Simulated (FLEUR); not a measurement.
## Mn3ZnN: parallel and opposed starts

Aim: find out whether Mn3ZnN carries moments, and which collinear order costs least.

Program: FLEUR MaX-R8.1. Level of theory: LDA (VWN); all-electron FLAPW, Dirac cores, scalar-relativistic bands. Results are calculated unless marked as measured.

## Step 1: Set-up

Symmetry: Pm-3m, No. 221, cubic system. The conventional cell has a = 3.902 Å, b = 3.902 Å, c = 3.902 Å, α = 90.00°, β = 90.00°, γ = 90.00°. Nearest to Mn lie 2 N at 1.95 Å. Nearest to Zn lie 12 Mn at 2.76 Å. Nearest to N lie 6 Mn at 1.95 Å. Farther neighbours and most contacts between anions are not listed.

Coordinates:

```xyz
5
Lattice="3.9020 0.0000 0.0000 0.0000 3.9020 0.0000 0.0000 0.0000 3.9020" Properties=species:S:1:pos:R:3 pbc="T T T"
Mn    0.0000    1.9510    1.9510
Mn    1.9510    0.0000    1.9510
Mn    1.9510    1.9510    0.0000
Zn    0.0000    0.0000    0.0000
N     1.9510    1.9510    1.9510
```

## Step 2: Run 1 (ferro +++)

The parallel start comes first: it shows whether parallel moments hold.

inpgen writes inp.xml from crystal.txt; cutoffs, mixing, functional, smearing and local orbitals are then set in the file. The k list default-1 (kpts.xml, not shown) is a Γ-centred 8×8×8 mesh; where the ranks do not divide the number of points, some are split in two of half the weight.

inp.xml

```
<?xml version="1.0" encoding="UTF-8" standalone="no"?>
<fleurInput fleurInputVersion="0.39">
   <comment>
      Mn3ZnN
   </comment>
   <calculationSetup>
      <cutoffs Kmax="4.4" Gmax="13.2" GmaxXC="13.2" numbands="0"/>
      <scfLoop itmax="90" minDistance="0.00002" maxIterBroyd="15" imix="Anderson" alpha="0.05" precondParam="0.0" spinf="2.0" sdNocoIR="T"/>
      <coreElectrons ctail="T" frcor="F" kcrel="0" coretail_lmax="0"/>
      <xcFunctional name="vwn" relativisticCorrections="F"/>
      <magnetism jspins="2"/>
      <soc l_soc="F" theta="0.0" phi="0.0" spav="F"/>
      <expertModes spex="0" secvar="F"/>
      <geometryOptimization l_f="F" forcealpha="1.0" forcemix="BFGS" epsdisp="0.00001" epsforce="0.00001"/>
      <ldaU l_linMix="F" mixParam="0.05" spinf="1.0"/>
   </calculationSetup>
   <cell>
      <bzIntegration valenceElectrons="62.0" mode="hist" fermiSmearingEnergy="0.00110248">
         <kPointListSelection listName="default-1"/>
         <xi:include xmlns:xi="http://www.w3.org/2001/XInclude" href="kpts.xml"> </xi:include>
      </bzIntegration>
      <xi:include xmlns:xi="http://www.w3.org/2001/XInclude" href="sym.xml"> </xi:include>
      <bulkLattice scale="1.0">
         <bravaisMatrix>
            <row-1>    7.3737113381891994     0.0000000000000000     0.0000000000000000</row-1>
            <row-2>    0.0000000000000000     7.3737113381891994     0.0000000000000000</row-2>
            <row-3>    0.0000000000000000     0.0000000000000000     7.3737113381891994</row-3>
         </bravaisMatrix>
      </bulkLattice>
   </cell>
   <atomSpecies>
      <species name="Manganese 3.500" element="Mn" atomicNumber="25">
         <mtSphere radius="2.3" gridPoints="761" logIncrement="0.016"/>
         <atomicCutoffs lmax="8" lnonsphr="6"/>
         <electronConfig flipSpins="F">
            <coreConfig>(1s1/2) (2s1/2) (2p1/2) (2p3/2)</coreConfig>
            <valenceConfig>(3s1/2) (3p1/2) (3p3/2) (4s1/2) (3d3/2) (3d5/2)</valenceConfig>
            <stateOccupation state="(3d3/2)" spinUp="1.25" spinDown="0.75"/>
            <stateOccupation state="(3d5/2)" spinUp="3.0" spinDown="0.0"/>
         </electronConfig>
         <energyParameters s="4" p="4" d="3" f="4"/>
         <lo type="SCLO" l="0" n="3" eDeriv="0"/>
         <lo type="SCLO" l="1" n="3" eDeriv="0"/>
      </species>
      <species name="Zinc (Zn)" element="Zn" atomicNumber="30">
         <mtSphere radius="2.79" gridPoints="923" logIncrement="0.014"/>
         <atomicCutoffs lmax="10" lnonsphr="8"/>
         <electronConfig flipSpins="F">
            <coreConfig>(1s1/2) (2s1/2) (2p1/2) (2p3/2) (3s1/2) (3p1/2) (3p3/2)</coreConfig>
            <valenceConfig>(4s1/2) (3d3/2) (3d5/2)</valenceConfig>
         </electronConfig>
         <energyParameters s="4" p="4" d="3" f="4"/>
      </species>
      <species name="Nitrogen (N)" element="N" atomicNumber="7">
         <mtSphere radius="1.3" gridPoints="431" logIncrement="0.024"/>
         <atomicCutoffs lmax="6" lnonsphr="4"/>
         <electronConfig flipSpins="F">
            <coreConfig>(1s1/2)</coreConfig>
            <valenceConfig>(2s1/2) (2p1/2) (2p3/2)</valenceConfig>
            <stateOccupation state="(2p1/2)" spinUp="0.500000" spinDown="0.500000"/>
            <stateOccupation state="(2p3/2)" spinUp="1.000000" spinDown="1.000000"/>
         </electronConfig>
         <energyParameters s="2" p="2" d="3" f="4"/>
      </species>
   </atomSpecies>
   <atomGroups>
      <atomGroup species="Manganese 3.500">
         <relPos label="                   1">.0000000000 1.000/2.000 1.000/2.000</relPos>
         <relPos label="                   2">1.000/2.000 .0000000000 1.000/2.000</relPos>
         <relPos label="                   3">1.000/2.000 1.000/2.000 .0000000000</relPos>
         <force calculate="T" relaxXYZ="TTT"/>
      </atomGroup>
      <atomGroup species="Zinc (Zn)">
         <relPos label="                   4">.0000000000 .0000000000 .0000000000</relPos>
         <force calculate="T" relaxXYZ="TTT"/>
      </atomGroup>
      <atomGroup species="Nitrogen (N)">
         <relPos label="                   5">1.000/2.000 1.000/2.000 1.000/2.000</relPos>
         <force calculate="T" relaxXYZ="TTT"/>
      </atomGroup>
   </atomGroups>
   <output dos="F" band="F" slice="F">
      <bandDOS minEnergy="-.5*Htr" maxEnergy="0.5*Htr" sigma="0.015" storeEVData="T"/>
      <plotting iplot="0" polar="F">
         <plot TwoD="T" vec1="  1.0  0.0  0.0" vec2="  0.0  1.0  0.0" vec3="  0.0  0.0  1.0" zero="  0.0  0.0  0.0" file="plot"/>
      </plotting>
      <moessbauerParams electricFieldGradient="F" isomerShift="F" coreHyperfine="F" valenceHyperfine="F"/>
   </output>
</fleurInput>
```

crystal.txt

```
Mn3ZnN
&input film=F cartesian=F /
3.90200000000  0.00000000000  0.00000000000
0.00000000000  3.90200000000  0.00000000000
0.00000000000  0.00000000000  3.90200000000
1.8897261246
1.0 1.0 1.0

5
25 0.00000000000  0.50000000000  0.50000000000 : 3.500
25 0.50000000000  0.00000000000  0.50000000000 : 3.500
25 0.50000000000  0.50000000000  0.00000000000 : 3.500
30 0.00000000000  0.00000000000  0.00000000000
7 0.50000000000  0.50000000000  0.50000000000

&kpt div1=8 div2=8 div3=8 gamma=T /
```

Run with:

```console
OMP_NUM_THREADS=1 inpgen -f crystal.txt > inpgen.log  # inp.xml is then edited as shown
OMP_NUM_THREADS=1 mpirun -n 4 fleur_MPI > fleur.log
```

What it wrote:

```text
Welcome to FLEUR        (www.flapw.de)
      MaX-Release 8.1          (www.max-centre.eu)

 ========== k-point set info ==========
 Selected k-point list: default-1
 k-point list type: mesh
 0 x 0 x 0
 Number of k points: 36

 ------------Calculation Setup---------------------------
 Number of MPI-tasks      :            4
 Number of PE/node        :            4
 Number of OMP-threads    :            1
 k-points in parallel     :            4
 pe's per k-point         :            1
 No of k-point loops      :            9
 Eigenvalue solver        :       lapack
 Number of basis functions:          622
 Approximate size of matrices (H+S) per k-point:         0.006 GB
 --------------------------------------------------------
 Iteration:     1   Distance:      24.43290985 me/bohr^3
 Iteration:     2   Distance:      19.40481864 me/bohr^3
 Iteration:     3   Distance:      10.30923916 me/bohr^3
 Iteration:     4   Distance:       8.82670883 me/bohr^3
 Iteration:     5   Distance:       6.39461969 me/bohr^3
 Iteration:     6   Distance:       6.84536541 me/bohr^3
 Iteration:     7   Distance:       5.84498875 me/bohr^3
 Iteration:     8   Distance:       5.98342544 me/bohr^3
 Iteration:     9   Distance:       5.17503891 me/bohr^3
 Iteration:    10   Distance:       5.30937391 me/bohr^3
[... 30 iterations left out ...]
 Iteration:    41   Distance:       0.00742135 me/bohr^3
 Iteration:    42   Distance:       0.00021002 me/bohr^3
 Iteration:    43   Distance:       0.00015737 me/bohr^3
 Iteration:    44   Distance:       0.00015325 me/bohr^3
 Iteration:    45   Distance:       0.00011070 me/bohr^3
 Iteration:    46   Distance:       0.00010510 me/bohr^3
 Iteration:    47   Distance:       0.00006251 me/bohr^3
 Iteration:    48   Distance:       0.00003436 me/bohr^3
 Iteration:    49   Distance:       0.00002177 me/bohr^3
 Iteration:    50   Distance:       0.00001285 me/bohr^3

 ********************************************************************
 Run finished successfully
 Stop message:
   all done
 ********************************************************************

--- out.xml (last complete iteration) ---
<iteration numberForCurrentRun="   50" overallNumber="   50">
         [... left out ...]
         <bandgap value="0.0044944031" units="eV"/>
         <sumValenceSingleParticleEnergies value="-29.6730062262" units="Htr"/>
         <FermiEnergy value="0.4125861548" units="Htr"/>
         <valenceDensity>
            <mtCharges spin="1">
               <mtCharge atomType="1" total="7.7658565" s="1.1416421" p="3.1672342" d="3.4269857" f="0.0221462"/>
               <mtCharge atomType="2" total="5.9307417" s="0.4385592" p="0.4376389" d="5.0089515" f="0.0311296"/>
               <mtCharge atomType="3" total="1.4055767" s="0.4766114" p="0.9191480" d="0.0088943" f="0.0008216"/>
            </mtCharges>
            <mtCharges spin="2">
               <mtCharge atomType="1" total="6.0411676" s="1.1388028" p="3.1660635" d="1.7061803" f="0.0219933"/>
               <mtCharge atomType="2" total="6.0071522" s="0.4767473" p="0.5258663" d="4.9762632" f="0.0209488"/>
               <mtCharge atomType="3" total="1.5019850" s="0.4851134" p="1.0092890" d="0.0069321" f="0.0005962"/>
            </mtCharges>
            <spinDependentCharge spin="1" total="33.5225627" interstitial="2.8886746" mtSpheres="30.6338881"/>
            <spinDependentCharge spin="2" total="28.4774373" interstitial="2.8447973" mtSpheres="25.6326400"/>
            <totalCharge value="62.0000000000"/>
         </valenceDensity>
         [... left out ...]
         <allElectronCharges>
            <spinDependentCharge spin="1" total="58.5225627" interstitial="2.8888096" mtSpheres="55.6337531"/>
            <spinDependentCharge spin="2" total="53.4774373" interstitial="2.8449332" mtSpheres="50.6325041"/>
            <totalCharge value="111.9999999810"/>
         </allElectronCharges>
         <magneticMomentsInMTSpheres units="muBohr">
            <globalMagMoment atomType="1" vec="0.00000   0.00000   1.72469"/>
            <localMagMoment atomType="1" vec="0.00000   0.00000   1.72469"/>
            <globalMagMoment atomType="2" vec="0.00000   0.00000  -0.07641"/>
            <localMagMoment atomType="2" vec="0.00000   0.00000  -0.07641"/>
            <globalMagMoment atomType="3" vec="0.00000   0.00000  -0.09641"/>
            <localMagMoment atomType="3" vec="0.00000   0.00000  -0.09641"/>
         </magneticMomentsInMTSpheres>
         <moessbauerParams unitsHFF="kG" unitsIS="e/bohr^3" unitsEFG="Htr/bohr^2">
         </moessbauerParams>
         <totalEnergy value="    -5317.5345679835" units="Htr">
            <sumOfEigenvalues value="    -3053.4621361722">
               <coreElectrons value="-3023.7891299460"/>
               <valenceElectrons value="-29.6730062262"/>
            </sumOfEigenvalues>
            <densityCoulombPotentialIntegral value="-8145.2777684450"/>
            <densityEffectivePotentialIntegral value="-8444.1686804479"/>
            <chargeDenXCDenIntegral value="-225.8303333018"/>
            <FockExchangeEnergyValence value="0.0000000000"/>
            <FockExchangeEnergyCore value="0.0000000000"/>
            <atomTypeDependentContributions atomType="1">
               <electronNucleiInteractionDifferentMTs value="4137.7624409588"/>
               <MadelungTerm value="-33.3019979403"/>
            </atomTypeDependentContributions>
            <atomTypeDependentContributions atomType="2">
               <electronNucleiInteractionDifferentMTs value="2165.4822719162"/>
               <MadelungTerm value="-7.3336904124"/>
            </atomTypeDependentContributions>
            <atomTypeDependentContributions atomType="3">
               <electronNucleiInteractionDifferentMTs value="60.1700517871"/>
               <MadelungTerm value="-5.7214417202"/>
            </atomTypeDependentContributions>
            <tkbTimesEntropy value="0.0006121132"/>
            <freeEnergy value="-5317.5351800967"/>
            <extrapolationTo0K value="-5317.5348740401"/>
         </totalEnergy>
         <densityConvergence units="me/bohr^3">
            <chargeDensity spin="1" distance="0.0000077426"/>
            <chargeDensity spin="2" distance="0.0000094799"/>
            <overallChargeDensity distance="0.0000116019"/>
            <spinDensity distance="0.0000128463"/>
         </densityConvergence>
      </iteration>
```

Elapsed: 1.7 min, on 4 MPI ranks of Intel Xeon 6975P-C (Granite Rapids), shared host; peak memory 0.33 GiB.

Spin moment in the muffin-tin sphere by atom:

| atom | spin moment in the muffin-tin sphere (μB) |
| --- | --- |
| Mn1 | 1.72 |
| Mn2 | 1.72 |
| Mn3 | 1.72 |
| Zn4 | -0.08 |
| N5 | -0.10 |

Numbers from this step:

| Item | Value |
| --- | --- |
| free energy | -144697.5037 eV |
| program's band gap on this mesh (in a metal only a level spacing) | 0.004494 eV |
| magnetization | 5.045 μB |
| final state | ferromagnetic, with opposed induced moments |

After 50 cycles the largest moment stands at 1.72 μB.

## Step 3: Start 2: ferri ++-

Reversing part of the moments tests the sign of the couplings between them.

Edit inp.xml of step 2 so:

```diff
@@ -44,2 +44,15 @@
       </species>
+      <species name="Manganese -3.500" element="Mn" atomicNumber="25">
+         <mtSphere radius="2.3" gridPoints="761" logIncrement="0.016"/>
+         <atomicCutoffs lmax="8" lnonsphr="6"/>
+         <electronConfig flipSpins="F">
+            <coreConfig>(1s1/2) (2s1/2) (2p1/2) (2p3/2)</coreConfig>
+            <valenceConfig>(3s1/2) (3p1/2) (3p3/2) (4s1/2) (3d3/2) (3d5/2)</valenceConfig>
+            <stateOccupation state="(3d3/2)" spinUp="0.75" spinDown="1.25"/>
+            <stateOccupation state="(3d5/2)" spinUp="0.0" spinDown="3.0"/>
+         </electronConfig>
+         <energyParameters s="4" p="4" d="3" f="4"/>
+         <lo type="SCLO" l="0" n="3" eDeriv="0"/>
+         <lo type="SCLO" l="1" n="3" eDeriv="0"/>
+      </species>
       <species name="Zinc (Zn)" element="Zn" atomicNumber="30">
@@ -69,2 +82,5 @@
          <relPos label="                   2">1.000/2.000 .0000000000 1.000/2.000</relPos>
+         <force calculate="T" relaxXYZ="TTT"/>
+      </atomGroup>
+      <atomGroup species="Manganese -3.500">
          <relPos label="                   3">1.000/2.000 1.000/2.000 .0000000000</relPos>
```

Edit crystal.txt of step 2 so:

```diff
@@ -11,3 +11,3 @@
 25 0.50000000000  0.00000000000  0.50000000000 : 3.500
-25 0.50000000000  0.50000000000  0.00000000000 : 3.500
+25 0.50000000000  0.50000000000  0.00000000000 : -3.500
 30 0.00000000000  0.00000000000  0.00000000000
```

What it wrote:

```text
[banner, memory and clock lines left out]
Welcome to FLEUR        (www.flapw.de)
      MaX-Release 8.1          (www.max-centre.eu)

 ========== k-point set info ==========
 Selected k-point list: default-1
 k-point list type: mesh
 0 x 0 x 0
 Number of k points: 76

 ------------Calculation Setup---------------------------
 Number of PE/node        :            4
 Number of OMP-threads    :            1
 k-points in parallel     :            4
 pe's per k-point         :            1
 No of k-point loops      :           19
 Eigenvalue solver        :       lapack
 Number of basis functions:          622
 Approximate size of matrices (H+S) per k-point:         0.006 GB
 Iteration:     1   Distance:      24.30809309 me/bohr^3
 Iteration:     2   Distance:      19.17811280 me/bohr^3
 Iteration:     3   Distance:      10.51313117 me/bohr^3
 Iteration:     4   Distance:       9.52243103 me/bohr^3
 Iteration:     5   Distance:       9.45236281 me/bohr^3
 Iteration:     6   Distance:       7.28897703 me/bohr^3
 Iteration:     7   Distance:       5.85326655 me/bohr^3
 Iteration:     8   Distance:       5.67738960 me/bohr^3
 Iteration:     9   Distance:       5.37795060 me/bohr^3
 Iteration:    10   Distance:       4.32932629 me/bohr^3
[... 28 iterations left out ...]
 Iteration:    39   Distance:       0.00180776 me/bohr^3
 Iteration:    40   Distance:       0.00131813 me/bohr^3
 Iteration:    41   Distance:       0.00050076 me/bohr^3
 Iteration:    42   Distance:       0.00046055 me/bohr^3
 Iteration:    43   Distance:       0.00012329 me/bohr^3
 Iteration:    44   Distance:       0.00010510 me/bohr^3
 Iteration:    45   Distance:       0.00009436 me/bohr^3
 Iteration:    46   Distance:       0.00004399 me/bohr^3
 Iteration:    47   Distance:       0.00003078 me/bohr^3
 Iteration:    48   Distance:       0.00001466 me/bohr^3

 ********************************************************************
 Run finished successfully
 Stop message:
   all done
 ********************************************************************

--- out.xml (last complete iteration) ---
<iteration numberForCurrentRun="   48" overallNumber="   48">
         [... left out ...]
         <bandgap value="0.0029366795" units="eV"/>
         <sumValenceSingleParticleEnergies value="-29.5983067066" units="Htr"/>
         <FermiEnergy value="0.4173061550" units="Htr"/>
         <valenceDensity>
            <mtCharges spin="1">
               <mtCharge atomType="1" total="7.7295853" s="1.1475074" p="3.1729657" d="3.3797697" f="0.0216771"/>
               <mtCharge atomType="2" total="5.5625000" s="1.1316126" p="3.1629318" d="1.2363175" f="0.0231401"/>
               <mtCharge atomType="3" total="5.9625077" s="0.4562290" p="0.4751900" d="4.9936635" f="0.0260857"/>
               <mtCharge atomType="4" total="1.4490387" s="0.4791805" p="0.9610486" d="0.0080143" f="0.0007160"/>
            </mtCharges>
            <mtCharges spin="2">
               <mtCharge atomType="1" total="6.0760400" s="1.1348571" p="3.1659770" d="1.7440474" f="0.0228590"/>
               <mtCharge atomType="2" total="8.2193304" s="1.1575902" p="3.1819216" d="3.8508507" f="0.0214275"/>
               <mtCharge atomType="3" total="5.9945532" s="0.4698887" p="0.5015863" d="4.9882651" f="0.0245201"/>
               <mtCharge atomType="4" total="1.4679676" s="0.4804400" p="0.9787633" d="0.0079801" f="0.0007089"/>
            </mtCharges>
            <spinDependentCharge spin="1" total="31.2924334" interstitial="2.8592164" mtSpheres="28.4332170"/>
            <spinDependentCharge spin="2" total="30.7075666" interstitial="2.8736355" mtSpheres="27.8339311"/>
            <totalCharge value="62.0000000000"/>
         </valenceDensity>
         [... left out ...]
         <magneticMomentsInMTSpheres units="muBohr">
            <globalMagMoment atomType="1" vec="0.00000   0.00000   1.65355"/>
            <localMagMoment atomType="1" vec="0.00000   0.00000   1.65355"/>
            <globalMagMoment atomType="2" vec="0.00000   0.00000  -2.65683"/>
            <localMagMoment atomType="2" vec="0.00000   0.00000  -2.65683"/>
            <globalMagMoment atomType="3" vec="0.00000   0.00000  -0.03205"/>
            <localMagMoment atomType="3" vec="0.00000   0.00000  -0.03205"/>
            <globalMagMoment atomType="4" vec="0.00000   0.00000  -0.01893"/>
            <localMagMoment atomType="4" vec="0.00000   0.00000  -0.01893"/>
         </magneticMomentsInMTSpheres>
         [... left out ...]
         <totalEnergy value="    -5317.5373281336" units="Htr">
            <sumOfEigenvalues value="    -3053.2793471190">
               <coreElectrons value="-3023.6810404124"/>
               <valenceElectrons value="-29.5983067066"/>
            </sumOfEigenvalues>
            <densityCoulombPotentialIntegral value="-8145.1922455535"/>
            <densityEffectivePotentialIntegral value="-8444.1336420412"/>
            <chargeDenXCDenIntegral value="-225.8672573189"/>
            <FockExchangeEnergyValence value="0.0000000000"/>
            <FockExchangeEnergyCore value="0.0000000000"/>
         [... left out ...]
            <tkbTimesEntropy value="0.0006506017"/>
            <freeEnergy value="-5317.5379787353"/>
            <extrapolationTo0K value="-5317.5376534344"/>
         </totalEnergy>
         <densityConvergence units="me/bohr^3">
            <chargeDensity spin="1" distance="0.0000075496"/>
            <chargeDensity spin="2" distance="0.0000105801"/>
            <overallChargeDensity distance="0.0000110822"/>
            <spinDensity distance="0.0000146647"/>
         </densityConvergence>
      </iteration>
```

The job ended after 3.4 min (4 MPI ranks; peak memory 0.41 GiB).

Spin moment in the muffin-tin sphere by atom:

| atom | spin moment in the muffin-tin sphere (μB) |
| --- | --- |
| Mn1 | 1.65 |
| Mn2 | 1.65 |
| Mn3 | -2.66 |
| Zn4 | -0.03 |
| N5 | -0.02 |

Numbers from this step:

- free energy: -144697.5798 eV
- program's band gap on this mesh (in a metal only a level spacing): 0.002937 eV
- magnetization: 0.5849 μB
- final state: ferrimagnetic

It lies 25.4 meV a seeded atom under the first start, and its largest moment is 2.66 μB against 1.72 μB.

(Continued in part 2 of 2.)

[Logs and program files are shortened in this print: banners, set-up blocks, solver, clock and traceback lines can be left out without a mark of their own.]

[Logs are printed without paths, hosts, clocks, repeated set-up lines and the standing remarks that a program may print on its own settings, such as how far it seeks lower states.]

[Hosts, paths, dates, database ids (printed as entryN), source tags and the programs' standing remarks are cut or masked in the printed files.]

[Where a cell is said to come from a database of computed structures, the database is the Materials Project.]
